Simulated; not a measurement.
# PtC (model cell, started as zinc blende): phonon inputs changed, part 2 of 2

Aim: a phonon run on PtC (model cell, started as zinc blende) at the usual settings, then tests of other inputs against it.

DFT PBE, scalar-relativistic, plane waves, PAW.

So far, highest frequency on the path or at a solved wavevector (cm⁻¹): step 3 (the dispersion) 612.

The structure was built from a prototype and need not be the compound's stable phase.

## (5) Test: cold smearing 0.2 eV

The change under test: cold smearing 0.2 eV. Smearing changes how the states near the Fermi level or the gap screen a displacement. Against the base run the input also has a 2×2×2 q mesh.

The input, input.yaml:

```yaml
crystal:
  lattice:
    - [0.0, 2.3587990055, 2.3587990055]
    - [2.3587990055, 0.0, 2.3587990055]
    - [2.3587990055, 2.3587990055, 0.0]
  atoms:
    - { symbol: Pt, position: [0.0, 0.0, 0.0] }
    - { symbol: C, position: [0.25, 0.25, 0.25] }
kpoints:
  mp_grid: { grid: [16, 16, 16] }
hamiltonian:
  xc: pbe
scf:
  occupations: { method: cold, width: 0.2 }
output:
  eigenvalues: true
phonons:
  method: dfpt
  qmesh: [2, 2, 2]
  temperatures: { t_max: 1000, t_step: 50 }
  qpath:
    path:
      - [[0.0, 0.0, 0.0], [-0.5, -0.5, 0.0], [-0.375, -0.375, 0.25]]
      - [[-0.375, 0.0, 0.375], [0.0, 0.0, 0.0], [0.0, 0.0, 0.5], [-0.5, -0.25, 0.25], [-0.5, -0.5, 0.0]]
    npoints: 10
```

Run with:

```console
> dft run input.yaml --threads 4 --pin off --max-ram 7168MiB --backend cpu --events-out ev --progress --plain --runs-dir out
```

Numbers of over 12 decimals in the logs are rounded to 6 here.

The log of the run:

```text
Warning: phonons: the dynamical matrix that this run interpolates holds no multipole term above the dipole-dipole one, and a site of this crystal is no centre of inversion, so its interpolated transverse optical and acoustic branches and sound speeds can stay off near Gamma, and the density of states and the thermodynamics with them. What a run solves at a wave vector of phonons.qpoints, Gamma apart, where the deck admits one, is free of this, and under fd what a larger phonons.supercell samples
Engine: dft, aarch64-unknown-linux-gnu
Pseudopotentials: kind: paw
Pseudopotential: Pt, paw, valence charge 18, recommended cutoff 420 eV (normal), Pt.paw
Pseudopotential: C, paw, valence charge 4, recommended cutoff 420 eV (normal), C.paw
Functional definition: PBE
  parameter kappa = 0.804
  parameter beta = 0.066725
  exchange = pbe_x(kappa = kappa, mu = beta*pi^2/3)
  correlation = pbe_c(beta = beta)
Crystal: 2 atoms, lattice volume = 26.248 Å³
Basis set: ecut = 420 eV, 531 PW (Γ), exchange–correlation on 48×48×48 points (8 copies of the dense FFT grid, shifted against one another)
Bands: 15, of which v1, the nominal top of the filled ones, is band 11 counted from 1 (10 counted from 0)
Symmetry: 24 space group operations
k-points: 145 of 4096 (time reversal used)
Non-local potential: Pt, projectors of the file, l = 0: 3, l = 1: 2, l = 2: 2, l = 3: 1
Non-local potential: C, projectors of the file, l = 0: 2, l = 1: 2, l = 2: 1
PAW form: soft (Blöchl's): semilocal exchange-correlation on the pseudo side does not see the compensation charge
PAW one-centre angular grid: Pt, 590 points (default); XC on 64 Gauss nodes
PAW one-centre angular grid: C, 110 points (default); XC on 64 Gauss nodes
Initial density: superposition of atomic densities (neutral atoms: chi_scale 0, normalization atom), corrected by the library's trained network
Initial wavefunctions: pseudopotential atomic-orbital guess
Functional: x = pbe(κ = 0.804, μ = 0.219515), c = pbe(β = 0.066725)
SCF iter   1: F=—  HF=-12772.189805 eV  |F-HF|=—  |Δ(HF+E_count)|=         —  Δρ=7.59e-3  dr2=1.68e-2  ethr=1.77e-3  ⟨swp⟩=4.8  Hψ=9799  notcnv=0
preconditioner: auto → none  [metal: Δε(μ)=0.026 eV  Ē_g=11.027 eV  σ=0.200 eV  W_gap=0.09  n_scr=8 (ndim 8)  ℏωp=27.1 eV  f_vac=0.006  D(μ)=0.80/eV (n_scr^D=8)  sad-step TF]
SCF iter   2: F=—  HF=-12772.188291 eV  |F-HF|=—  |Δ(HF+E_count)|=   1.51e-3  S|Δr|=    0.00e0  Δρ=4.47e-3  dr2=6.20e-3  ethr=7.64e-5  ⟨swp⟩=1.1  Hψ=3452  notcnv=0
SCF iter   3: F=—  HF=-12772.187246 eV  |F-HF|=—  |Δ(HF+E_count)|=   1.04e-3  S|Δr|=    0.00e0  Δρ=4.60e-4  dr2=6.93e-5  ethr=2.82e-5  ⟨swp⟩=2.6  Hψ=3091  notcnv=0
SCF iter   4: F=—  HF=-12772.187241 eV  |F-HF|=—  |Δ(HF+E_count)|=   4.66e-6  S|Δr|=    0.00e0  Δρ=6.89e-5  dr2=5.63e-7  ethr=3.15e-7  ⟨swp⟩=2.0  Hψ=3012  notcnv=0
SCF iter   5: F=—  HF=-12772.187242 eV  |F-HF|=—  |Δ(HF+E_count)|=   1.31e-6  S|Δr|=    0.00e0  Δρ=8.75e-6  dr2=7.32e-9  ethr=2.56e-9  ⟨swp⟩=2.1  Hψ=3238  notcnv=0
SCF iter   6: F=—  HF=-12772.187242 eV  |F-HF|=—  |Δ(HF+E_count)|=   8.94e-9  S|Δr|=    0.00e0  Δρ=1.05e-6  dr2=1.28e-10  ethr=3.33e-11  ⟨swp⟩=2.2  Hψ=3308  notcnv=0
SCF iter   7: F=-12772.187242 eV  HF=-12772.187242 eV  |F-HF|=5.46e-12  |Δ(HF+E_count)|=  2.29e-10  S|Δr|=    0.00e0  Δρ=1.24e-7  dr2=2.34e-12  ethr=1.00e-12  ⟨swp⟩=6.6  Hψ=9802  notcnv=0
SCF 1 converged in 7 iterations: F = -12772.187242 eV  dr2 = 2.34e-12
[...]
eigensolver tolerance schedule: the retry pair's looser diagonalisation over-reported the residual by 86928.00 of it (diagonalisation noise at 19.23 of the residual, at the tolerance the schedule requests for it); recorded, not acted on — ethr = c·dr2/N_el stays at c = 1.0e-1
[...]
SCF 2 converged in 4 iterations: F = -12772.187242 eV  dr2 = 1.54e-14
phonons: the bands overlap, so this run is a metal and interpolates without the dipole-dipole term. If the crystal is really an insulator or semiconductor, its LO-TO splitting is missing
NSCF: frozen V_eff on 145 k-points
NSCF: frozen V_eff on 349 k-points
DFPT response loops at q = (0, 0, 0) (fractional): preconditioner auto → Kerker (q_TF=auto, 2.649 Å⁻¹) (partly filled bands, converged f_vac=0.003); β = 1.00, the filter's whole step (`scf.mixing.beta` (0.50) is not read by the response loops under this deck's `scf.mixing.preconditioner`; to damp them name `kerker` or `kerker_dos`, under which they read `scf.mixing.beta`, and type it under 1.00, their step now; both keys bind the ground state too); Broyden in place of MSR1
NSCF: frozen V_eff on 2196 k-points
DFPT response loops at q = (0, 0, -0.5) (fractional): mixed as the last ones told, above
NSCF: frozen V_eff on 1242 k-points
DFPT response loops at q = (0, -0.5, -0.5) (fractional): mixed as the last ones told, above
```

Run time: 3.8 min. Hardware: 4 threads of Arm Neoverse V1, shared host; peak memory 1.2 GiB.

The run was cut off at the time limit after its SCF cycle had converged; no result of it is taken.

The program's message: “Warning: rende”

## (6) Test: shifted k mesh

The change under test: shifted k mesh. A shifted mesh samples other points and can lower the symmetry. Against the base run the input also has a 2×2×2 q mesh.

input.yaml, as its differences from that of step 5:

```diff
@@ -9,3 +9,3 @@
 kpoints:
-  mp_grid: { grid: [16, 16, 16] }
+  mp_grid: { grid: [16, 16, 16], shift: [0.5, 0.5, 0.5] }
 hamiltonian:
@@ -13,3 +13,3 @@
 scf:
-  occupations: { method: cold, width: 0.2 }
+  occupations: { method: methfessel_paxton, width: 0.15 }
 output:
```

The log of the run:

```text
Warning: crystal.symmetry: narrowed to the stabiliser of the k-point mesh — unitary ops 24 → 6; excluded 18 operations that carry a point of the 16×16×16 mesh (shift [0.5, 0.5, 0.5]) off the mesh (the run samples exactly the mesh kpoints.mp_grid names, as under crystal.symmetry.detect: false, and its converged state has the mesh's symmetry, not the crystal's; ε∞, the Born charges and the force constants of a linear response (`dielectric:` by the response, `phonons.method: dfpt`) are averaged over those of the crystal's operations that the state keeps within a tolerance, where `mesh_tensors`, `unaveraged_element` or `gamma_mean_max_change_ev_ang2` stands beside them; [rest of the remark cut]
Warning: phonons: the dynamical matrix that this run interpolates holds no multipole term above the dipole-dipole one, and a site of this crystal is no centre of inversion, so its interpolated transverse optical and acoustic branches and sound speeds can stay off near Gamma, and the density of states and the thermodynamics with them. What a run solves at a wave vector of phonons.qpoints, Gamma apart, where the deck admits one, is free of this, and under fd what a larger phonons.supercell samples
Engine: dft, aarch64-unknown-linux-gnu
Pseudopotentials: kind: paw
Pseudopotential: Pt, paw, valence charge 18, recommended cutoff 420 eV (normal), Pt.paw
Pseudopotential: C, paw, valence charge 4, recommended cutoff 420 eV (normal), C.paw
Functional definition: PBE
  parameter kappa = 0.804
  parameter beta = 0.066725
  exchange = pbe_x(kappa = kappa, mu = beta*pi^2/3)
  correlation = pbe_c(beta = beta)
Crystal: 2 atoms, lattice volume = 26.248 Å³
Basis set: ecut = 420 eV, 531 PW (Γ), exchange–correlation on 48×48×48 points (8 copies of the dense FFT grid, shifted against one another)
Bands: 15, of which v1, the nominal top of the filled ones, is band 11 counted from 1 (10 counted from 0)
Symmetry: 6 space group operations
k-points: 408 of 4096 (time reversal used)
Non-local potential: Pt, projectors of the file, l = 0: 3, l = 1: 2, l = 2: 2, l = 3: 1
Non-local potential: C, projectors of the file, l = 0: 2, l = 1: 2, l = 2: 1
PAW form: soft (Blöchl's): semilocal exchange-correlation on the pseudo side does not see the compensation charge
PAW one-centre angular grid: Pt, 590 points (default); XC on 64 Gauss nodes
PAW one-centre angular grid: C, 110 points (default); XC on 64 Gauss nodes
Initial density: superposition of atomic densities (neutral atoms: chi_scale 0, normalization atom), corrected by the library's trained network
Initial wavefunctions: pseudopotential atomic-orbital guess
Functional: x = pbe(κ = 0.804, μ = 0.219515), c = pbe(β = 0.066725)
SCF iter   1: F=—  HF=-12772.189251 eV  |F-HF|=—  |Δ(HF+E_count)|=         —  Δρ=7.56e-3  dr2=1.66e-2  ethr=1.77e-3  ⟨swp⟩=4.8  Hψ=27925  notcnv=0
preconditioner: auto → none  [metal: Δε(μ)=0.011 eV  Ē_g=11.033 eV  σ=0.150 eV  W_gap=0.06  n_scr=8 (ndim 8)  ℏωp=27.1 eV  f_vac=0.006  D(μ)=0.83/eV (n_scr^D=8)  sad-step TF]
SCF iter   2: F=—  HF=-12772.187795 eV  |F-HF|=—  |Δ(HF+E_count)|=   1.46e-3  S|Δr|=    0.00e0  Δρ=4.45e-3  dr2=6.11e-3  ethr=7.55e-5  ⟨swp⟩=1.2  Hψ=9851  notcnv=0
SCF iter   3: F=—  HF=-12772.186768 eV  |F-HF|=—  |Δ(HF+E_count)|=   1.03e-3  S|Δr|=    0.00e0  Δρ=4.60e-4  dr2=6.96e-5  ethr=2.78e-5  ⟨swp⟩=2.6  Hψ=8734  notcnv=0
SCF iter   4: F=—  HF=-12772.186763 eV  |F-HF|=—  |Δ(HF+E_count)|=   4.86e-6  S|Δr|=    0.00e0  Δρ=7.01e-5  dr2=5.80e-7  ethr=3.16e-7  ⟨swp⟩=2.0  Hψ=8515  notcnv=0
SCF iter   5: F=—  HF=-12772.186762 eV  |F-HF|=—  |Δ(HF+E_count)|=   1.02e-6  S|Δr|=    0.00e0  Δρ=9.12e-6  dr2=8.77e-9  ethr=2.64e-9  ⟨swp⟩=2.1  Hψ=9185  notcnv=0
SCF iter   6: F=—  HF=-12772.186762 eV  |F-HF|=—  |Δ(HF+E_count)|=   8.48e-9  S|Δr|=    0.00e0  Δρ=1.85e-6  dr2=7.00e-10  ethr=3.99e-11  ⟨swp⟩=2.0  Hψ=9096  notcnv=0
SCF iter   7: F=—  HF=-12772.186762 eV  |F-HF|=—  |Δ(HF+E_count)|=  1.42e-10  S|Δr|=    0.00e0  Δρ=6.26e-7  dr2=1.06e-10  ethr=3.18e-12  ⟨swp⟩=2.2  Hψ=9852  notcnv=0
SCF iter   8: F=-12772.186762 eV  HF=-12772.186762 eV  |F-HF|=1.82e-12  |Δ(HF+E_count)|=  3.64e-11  S|Δr|=    0.00e0  Δρ=8.18e-8  dr2=1.08e-12  ethr=1.00e-12  ⟨swp⟩=4.6  Hψ=30222  notcnv=0
SCF 1 converged in 8 iterations: F = -12772.186762 eV  dr2 = 1.08e-12
[...]
Symmetry: 24 space group operations
k-points: 145 of 4096 (time reversal used)
[...]
SCF 2 converged in 5 iterations: F = -12772.187252 eV  dr2 = 1.89e-12
phonons: the bands overlap, so this run is a metal and interpolates without the dipole-dipole term. If the crystal is really an insulator or semiconductor, its LO-TO splitting is missing
NSCF: frozen V_eff on 408 k-points
NSCF: frozen V_eff on 1088 k-points
DFPT response loops at q = (0, 0, 0) (fractional): preconditioner auto → Kerker (q_TF=auto, 2.649 Å⁻¹) (partly filled bands, converged f_vac=0.003); β = 1.00, the filter's whole step (`scf.mixing.beta` (0.50) is not read by the response loops under this deck's `scf.mixing.preconditioner`; to damp them name `kerker` or `kerker_dos`, under which they read `scf.mixing.beta`, and type it under 1.00, their step now; both keys bind the ground state too); Broyden in place of MSR1
NSCF: frozen V_eff on 4096 k-points
DFPT response loops at q = (0, 0, -0.5) (fractional): mixed as the last ones told, above
NSCF: frozen V_eff on 4096 k-points
DFPT response loops at q = (0, -0.5, -0.5) (fractional): mixed as the last ones told, above
```

The job ended after 3.6 min (4 threads; peak memory 2.2 GiB).

The run was cut off at the time limit after its SCF cycle had converged; no result of it is taken.

The program's message: “Warning: rende”

## (7) What came out

| Property | Result |
| --- | --- |
| highest optical mode at the zone centre (no LO-TO term), base | 537 cm⁻¹ |
| lowest optical zone-centre mode, base | 537 cm⁻¹ |

What this shows: With a larger cell the modes at Γ move by up to 201.1 cm⁻¹, and the result is not to be trusted. With cold smearing 0.2 eV the run was stopped at its time limit after 226 s, which says nothing on the setting. With shifted k mesh the run was stopped at its time limit after 218 s, which says nothing on the setting. With no gap, or one that is small against the smearing, the frequencies hang on the k mesh and the smearing, most of all near Kohn anomalies. Spin-orbit coupling is left out, which can matter for the heavy elements here. The starting cell was built on a prototype and not taken from a measurement, so the phase need not exist. These are harmonic frequencies at zero temperature: anharmonic shifts, linewidths and thermal expansion are left out.

[Logs are printed without paths, hosts, clocks, repeated set-up lines and the standing remarks that a program may print on its own settings, such as how far it seeks lower states.]

[Hosts, paths, dates, database ids (printed as entryN), source tags and the programs' standing remarks are cut or masked in the printed files.]
